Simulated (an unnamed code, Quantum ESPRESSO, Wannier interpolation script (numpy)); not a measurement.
**Turning the moments of 1 ML Ni on Au(001), 1 substrate layers**

Aim: see how the Hall vector of 1 ML Ni on Au(001), 1 substrate layers follows the direction of the moments.

Method: PBE, plane waves, spinors with spin–orbit coupling; Wannier interpolation on the unnamed code's states.

**1. The structure**

The cell holds 2 atoms: 1 Au and 1 Ni. Its edges and angles: a = 2.878 Å, b = 2.878 Å, c = 15.742 Å, α = 90.0°, β = 90.0°, γ = 90.0°. pseudomorphic film on a typed substrate lattice, hard-sphere layer spacings, unrelaxed, 14 A of vacuum. Vacuum lies along c.

 

**2. Self-consistent run, the unnamed code**

Anomalous and spin Hall currents need spin–orbit coupling here, so the states are spinors from the start. The run fixes the density and the energy scale for the windows of the Wannier step. With the coupling on, the direction of the moments lowers the symmetry and decides which components may be finite. A path through the zone is solved too, as a test for the model.

Starting order: parallel moments, majority spin along (0.00, 0.00, 1.00).

Input file input.yaml:

```yaml
crystal:
  lattice:
    - [2.877925, 0.0, 0.0]
    - [0.0, 2.877925, 0.0]
    - [0.0, 0.0, 15.742301]
  atoms:
    - { symbol: Au, position: [0.0, 0.0, 0.444662] }
    - { symbol: Ni, position: [0.5, 0.5, 0.555338], spin: 1.0, spin_axis: [0.0, 0.0, 1.0] }
kpoints:
  mp_grid: { grid: [7, 7, 1] }
  band_path:
    path: [[0.0, 0.0, 0.0], [0.0, 0.5, 0.0], [0.5, 0.5, 0.0], [0.0, 0.0, 0.0]]
    npoints: 15
scf:
  occupations: { method: fermi_dirac, width: 0.05 }
  n_extra_bands: 17
  max_iter: 120
hamiltonian:
  xc: pbe
  pseudopotentials: { kind: nc_fr }
magnetization:
  noncollinear: true
  spin_orbit: true
basis:
  ecutwfc: 1070.0
output:
  write_bands: true
  eigenvalues: true
checkpoint:
  write: ck
```

Command:

```console
$ dft run input.yaml --threads 2 --pin off --max-ram 6144MiB --backend cpu --events-out ev --progress --plain --runs-dir out
```

Numbers of over 12 decimals in the logs are rounded to 6 here.

The log of the run:

```text
Warning: basis.ecutwfc = 1070 eV is below the records' recommended 1333.357926 eV, and the density's cutoff is lower with it unless basis.ecutrho_ratio is high enough to keep the records' density cutoff: compare with a run at a higher cutoff
scf.n_extra_bands = 17 over 37 filled bands (N_el = 37.0): the run solves 54 bands
Engine: dft, aarch64-unknown-linux-gnu
Pseudopotentials: kind: nc_fr
[...]
k-point 0: bands = [... 33 lower, -0.4920, -0.4362, -0.3372, -0.0379, 0.3222, 0.4254, 0.4709, 2.5064, ... 13 higher]
  k-point 1: bands = [... 33 lower, -0.4775, -0.3633, -0.1952, 0.0182, 0.2701, 0.3602, 0.4552, 3.1074, ... 13 higher]
  k-point 2: bands = [... 33 lower, -0.3874, -0.3042, -0.1008, 0.2538, 0.4659, 0.8388, 0.9798, 4.3910, ... 13 higher]
  k-point 9: bands = [... 33 lower, 0.0117, 0.2520, 0.6300, 2.2170, 2.3477, 4.2572, 4.3146, 5.8888, ... 13 higher]
[key lines of the parts left out:]
SCF converged after 24 iterations
Magnetization: |M| = 0.8180 μB,  M = (-0.0000, -0.0000, +0.8180) μB
Free energy (F): -8582.502244 eV
Fermi energy:    0.386615 eV
```

Wall time 2.7 min (2 threads of Arm Neoverse V1, shared host); peak memory 1.6 GiB.

Read from the output:

- Fermi energy: 0.3866 eV
- magnetization: 0.8180 μB

The run ends ferromagnetic, in the typed pattern.

The cutoff lies under the one recommended for these potentials, to save time; total energies need not be converged at it.

**3. Wannier functions**

The dense sums are done on a tight-binding model made from this coarse mesh. The frozen window covers the Fermi energy, where the model has to be best; the outer window reaches high to give the trial orbitals states to project on.

Trial orbitals: Au 6s, Au 6p, Au 5d, Ni 4s, Ni 4p and Ni 3d (36 spinor functions). The windows are counted from the Fermi energy of the run before: outer to 38.0 eV above it, frozen to 3.0 eV.

input.yaml, the sections that differ from step 2:

```yaml
kpoints:
  mp_grid: { grid: [7, 7, 1] }
checkpoint:
  read: ck
  post_process_only: true
output:
  wannier:
    kmesh: [5, 5, 1]
    projections:
      - { species: Au, l: s, shell: 6 }
      - { species: Au, l: p, shell: 6 }
      - { species: Au, l: d, shell: 5 }
      - { species: Ni, l: s, shell: 4 }
      - { species: Ni, l: p, shell: 4 }
      - { species: Ni, l: d, shell: 3 }
    seedname: w
    disentanglement: { window: [-6.97, 38.39], frozen_window: [-6.97, 3.39] }
# crystal, scf, hamiltonian, magnetization, basis: as in step 2
```

The log of the run:

```text
[...]
Au: the file doesn't list 6p, so it is added from the neutral free atom
Ni: the file doesn't list 4p, so it is added from the neutral free atom
[...]
Crystal: 2 atoms, lattice volume = 130.385 Å³
Basis set: ecut = 1070 eV, 10411 PW (Γ)
Bands: 54, of which v1, the nominal top of the filled ones, is band 37 counted from 1 (36 counted from 0)
Symmetry: 4 space group operations + 4 with time reversal
[...]
--- Band table (eV; the first three rows and the last of 10) ---
  k-point 0: bands = [... 33 lower, -0.4920, -0.4362, -0.3372, -0.0379, 0.3222, 0.4254, 0.4709, 2.5064, ... 13 higher]
  k-point 1: bands = [... 33 lower, -0.4775, -0.3633, -0.1952, 0.0182, 0.2701, 0.3602, 0.4552, 3.1074, ... 13 higher]
  k-point 2: bands = [... 33 lower, -0.3874, -0.3042, -0.1008, 0.2538, 0.4659, 0.8388, 0.9798, 4.3910, ... 13 higher]
  k-point 9: bands = [... 33 lower, 0.0117, 0.2520, 0.6300, 2.2170, 2.3477, 4.2572, 4.3146, 5.8888, ... 13 higher]
[key lines of the parts left out:]
Magnetization: |M| = 0.8180 μB,  M = (-0.0000, +0.0000, +0.8180) μB
Free energy (F): -8582.502244 eV
Fermi energy:    0.386615 eV
```

It took 8.2 min on 2 threads; peak memory 2.5 GiB.

The run warns that some states missed the solver's threshold; the test on the path below shows whether that reached the model.

The run wrote the overlaps, projections and energies for the next step.

**4. Sums over the zone**

Now the model is summed over the zone. Several meshes show the convergence; the finer ones use the symmetry of the state to skip equivalent points.

A script picks the subspace from the projections, lowers the spread by a short descent, and takes spin and orbital operators from the orthonormalised projections. Pairs of states closer than 0.02 eV are damped in the spin and orbital sums (the key broadening serves the optics alone). Meshes are rounded to multiples of the Wannier mesh, and the results are averaged over the point group, which imposes its zeros and equalities. The tops of the windows are set anew from the energies on the Wannier mesh. The cell holds 15.7 Å along the normal, vacuum included. Logs give S/cm of that cell; tables and results give the sheet's conductance, and components with a current or field along the normal have no meaning. The axis is that of the majority spin, which the programs print as a positive magnetization.

Input file berry.in:

```
seed = w
model = projections
fermi_energy = 0.38662
temperature = 300
threads = 2
electrons = 21
moments = 0.000 0.000 0.039  -0.000 -0.000 0.779
meshes = 55 55 1  120 120 1  180 180 1
reduce_mesh = true
outer_window = -6.97 38.08
frozen_window = -6.97 3.39
subspace_iterations = 15
spread_steps = 150
start = atomic
broadening = 0.1
plane = -0.5 -0.5 -0.0  1 0 0  0 1 0
plane_points = 61
node_window = 0.2
node_mesh = 14
tight_binding_limit = true
bands_file = bands.tsv
path = 0 0 0  0 0.5 0  0.5 0.5 0  0 0 0
check_window = 1.5
```

Command:

```console
$ python berry.py berry.in
```

The log of the run:

```text
Wannier interpolation of Berry-phase quantities

 bands 182, functions 36, k-points 25 (5 5 1), neighbours 6
 states in the outer window: 138 to 165; frozen: 22 to 26
 subspace: Omega_I = 26.7089 A^2 after 15 iterations; least singular value of the projections 1.08e-01; spread descent 60 steps; share on the trial orbitals 0.9623
 total spread 37.4390 A^2
   n      centre (A)                     spread (A^2)
   1    0.0000    0.0000    7.6157     1.2183
   2    0.0000    0.0000    7.6145     1.2162
   3    0.0000    0.0000    5.8687     1.3496
   4    0.0000    0.0000    5.8724     1.3591
   5    0.0000    0.0000    6.6002     1.4859
   6    0.0000    0.0000    6.6001     1.4763
[...]
sums are averaged over 8 operations of the point group (4 with time reversal)
 Fermi level of the model for 21 electrons at 300 K: 0.4055 eV (+19 meV from the typed one)

 bands on the path within 1.5 eV of the Fermi level: miss against the run's own, r.m.s. 18.5 meV, largest 157 meV (990 levels)
 model ready after 10 s

 anomalous Hall conductivity at the Fermi level (S/cm)
   mesh            T = 0: yz          zx          xy    |  T: yz          zx          xy       seconds   points summed
   55   55    1          0.0         0.0       855.8  |         0.0         0.0       890.1       4.2      3025
  120  120    1          0.0         0.0       830.7  |         0.0         0.0       924.3       3.2      2275
  180  180    1          0.0         0.0       834.9  |         0.0         0.0       884.2       6.4      4750
 mesh 55 55 1: spin Hall z:xy x:yz y:zx     425.8       1.2     -21.4; orbital      44.5    -238.4    -315.4; Nernst   0.000   0.000   1.697
 mesh 120 120 1: spin Hall z:xy x:yz y:zx     436.0       1.2     -25.0; orbital      41.9    -238.4    -311.3; Nernst   0.000   0.000   0.967
 mesh 180 180 1: spin Hall z:xy x:yz y:zx     437.0       1.2     -22.5; orbital      41.9    -238.4    -310.8; Nernst   0.000   0.000   1.206
 without the off-diagonal position elements, mesh 120 120 1, at T:         0.0         0.0       931.2
 largest part removed by the averaging on the shifted mesh 55 55 1 (noise of model and mesh): ahc 0, shc 29, ohc 35

 at the Fermi level, T = 300 K: states below 21.000, density of states 5.088 /eV a cell
 anomalous Nernst conductivity yz zx xy (A/(m K)):     0.000     0.000     1.206
 plasma energies xx yy zz (eV):    2.812    2.812    0.000
 spin moment of the model (muB):    0.000    0.000    0.747
 orbital moment about the atoms (muB):   0.0000   0.0000   0.1860
 spin Hall conductivity ((hbar/e) S/cm); rows current, columns field
   x         0.0        0.0        0.0
             0.0        0.0        1.2
             0.0       22.5        0.0
   y         0.0        0.0       -1.2
             0.0        0.0        0.0
           -22.5        0.0        0.0
   z         0.0      437.0        0.0
          -437.0        0.0        0.0
             0.0        0.0        0.0
 orbital (atom-centred) Hall conductivity ((hbar/e) S/cm); rows current, columns field
   x         0.0        0.0        0.0
             0.0        0.0     -238.4
             0.0      310.8        0.0
   y         0.0        0.0      238.4
             0.0        0.0        0.0
          -310.8        0.0        0.0
   z         0.0       41.9        0.0
           -41.9        0.0        0.0
             0.0        0.0        0.0
 Berry curvature dipole D_ab:   0.0000   0.0142   0.0000  -0.0142   0.0000   0.0000   0.0000   0.0000   0.0000

[...]
curvature map on 61 x 61 points: largest |Omega| x y z (A^2)       23.1       23.1      455.1

 touching points of neighbouring bands within 0.2 eV: 0 found (1 s; the search isn't exhaustive)
    k (fractional)              lower band  E-EF (eV)  Chern number

 done after 30 s
```

Wall time 30 s (2 threads); peak memory 0.42 GiB.

The model follows the run's bands within 1.5 eV of the Fermi energy to 18 meV r.m.s. and 157 meV at worst, inside the 50 and 400 meV that were set as limits.

On the meshes from coarse to fine the Hall conductance at 300 K reads 3.617, 3.756 and 3.593 e²/h. The last step changes it by about 5 %.

On the meshes from coarse to fine the spin Hall component z:xy at 300 K reads 1.730, 1.772 and 1.776 (hbar/e) e²/h. The last step changes it by under 1 %, so at the Fermi energy the sum has settled for this model.

T = 300 K, mesh [180, 180, 1]. Anomalous Hall conductivity, xy against shift of the Fermi energy, zero at the neutral filling:

shift of the Fermi energy (eV), anomalous Hall conductivity, xy (e²/h) and a bar from the least value:
```
    -1.50       2.71 ###########################
    -1.40       1.17 #####################
    -1.35       0.70 ####################
    -1.25       0.18 ##################
    -1.20       1.09 #####################
    -1.10      -0.24 ################
    -1.00      -3.04 ######
    -0.95      -3.81 ###
    -0.85      -4.77 
    -0.75      -2.55 ########
    -0.70      -2.02 ##########
    -0.60      -0.60 ###############
    -0.55      -0.09 #################
    -0.45      -0.82 ##############
    -0.35      -1.10 #############
    -0.30      -0.96 ##############
    -0.20       1.55 #######################
    -0.10       2.76 ###########################
    -0.05       3.64 ##############################
     0.00       3.59 ##############################
     0.05       3.03 ############################
     0.10       2.25 #########################
     0.20       1.01 #####################
     0.30       0.51 ###################
     0.35       0.37 ##################
     0.45       0.19 ##################
     0.55       0.12 #################
     0.60       0.17 ##################
     0.70       0.21 ##################
     0.75       0.09 #################
     0.85      -0.11 #################
     0.95      -0.20 ################
     1.00      -0.16 ################
     1.10       0.02 #################
     1.20       0.97 ####################
     1.25       1.84 ########################
     1.35      -0.12 #################
     1.40      -0.26 ################
     1.50      -0.11 #################
```

T = 300 K, mesh [180, 180, 1]. Spin Hall conductivity, z:xy against shift of the Fermi energy, zero at the neutral filling:

```csv
shift of the Fermi energy (eV),"spin Hall conductivity, z:xy ((hbar/e) e²/h)"
-1.50,-0.651
-1.35,0.436
-1.20,0.442
-1.05,1.05
-0.95,1.59
-0.80,1.48
-0.65,1.10
-0.50,0.927
-0.35,0.114
-0.20,1.32
-0.05,1.86
0.00,1.78
0.05,1.53
0.20,0.688
0.35,0.446
0.50,0.355
0.65,0.201
0.80,0.165
0.95,0.145
1.05,0.156
1.20,0.133
1.35,0.325
1.50,0.359
```

**5. Self-consistent run, the unnamed code**

The moments are set along another axis, and the chain is run anew.

Starting order: parallel moments, majority spin along (1.00, 0.00, 0.00).

input.yaml, the sections that differ from step 3:

```yaml
crystal:
  lattice:
    - [2.877925, 0.0, 0.0]
    - [0.0, 2.877925, 0.0]
    - [0.0, 0.0, 15.742301]
  atoms:
    - { symbol: Au, position: [0.0, 0.0, 0.444662] }
    - { symbol: Ni, position: [0.5, 0.5, 0.555338], spin: 1.0, spin_axis: [1.0, 0.0, 0.0] }
kpoints:
  mp_grid: { grid: [7, 7, 1] }
  band_path:
    path: [[0.0, 0.0, 0.0], [0.0, 0.5, 0.0], [0.5, 0.5, 0.0], [0.0, 0.0, 0.0]]
    npoints: 15
output:
  write_bands: true
  eigenvalues: true
checkpoint:
  write: ck
# scf, hamiltonian, magnetization, basis: as in step 3
```

Command:

```console
$ dft run input.yaml --threads 2 --pin off --max-ram 6144MiB --backend cpu --events-out ev --progress --plain --runs-dir out
```

The log of the run:

```text
[...]
Crystal: 2 atoms, lattice volume = 130.385 Å³
Basis set: ecut = 1070 eV, 10411 PW (Γ)
Bands: 54, of which v1, the nominal top of the filled ones, is band 37 counted from 1 (36 counted from 0)
Symmetry: 2 space group operations + 2 with time reversal
[...]
k-points: 28 of 49
[...]
k-point 0: bands = [... 33 lower, -0.5339, -0.4256, -0.2921, -0.0387, 0.3320, 0.3985, 0.4724, 2.5039, ... 13 higher]
  k-point 1: bands = [... 33 lower, -0.5413, -0.3096, -0.1595, 0.0601, 0.1828, 0.3386, 0.4655, 3.1088, ... 13 higher]
  k-point 2: bands = [... 33 lower, -0.3955, -0.2854, -0.0946, 0.2365, 0.4755, 0.8720, 0.9210, 4.3849, ... 13 higher]
  k-point 27: bands = [... 33 lower, -0.1894, -0.0523, 0.1527, 0.2927, 0.7517, 2.6202, 3.0069, 3.1897, ... 13 higher]
[key lines of the parts left out:]
SCF converged after 26 iterations
Magnetization: |M| = 0.8115 μB,  M = (+0.8115, +0.0000, +0.0000) μB
Free energy (F): -8582.502185 eV
Fermi energy:    0.388204 eV
```

Elapsed: 5.2 min, on 2 threads; peak memory 1.7 GiB; 10 min of CPU time.

This step gave:

* Fermi energy: 0.3882 eV
* magnetization: 0.8115 μB

The run ends ferromagnetic, in the typed pattern.

(Part 1 of 2 ends here.)

[Logs and program files are shortened in this print: banners, set-up blocks, solver, clock and traceback lines can be left out without a mark of their own.]

[Logs are printed without paths, hosts, clocks, repeated set-up lines and the standing remarks that a program may print on its own settings, such as how far it seeks lower states.]

[Hosts, paths, dates, database ids (printed as entryN), source tags and the programs' standing remarks are cut or masked in the printed files.]

[Where a cell is said to come from a database of computed structures, the database is the Materials Project.]

[Lattice constants of own cells that a recipe calls measured were typed without a cited source.]

[This study's Quantum ESPRESSO runs used version 7.5.]
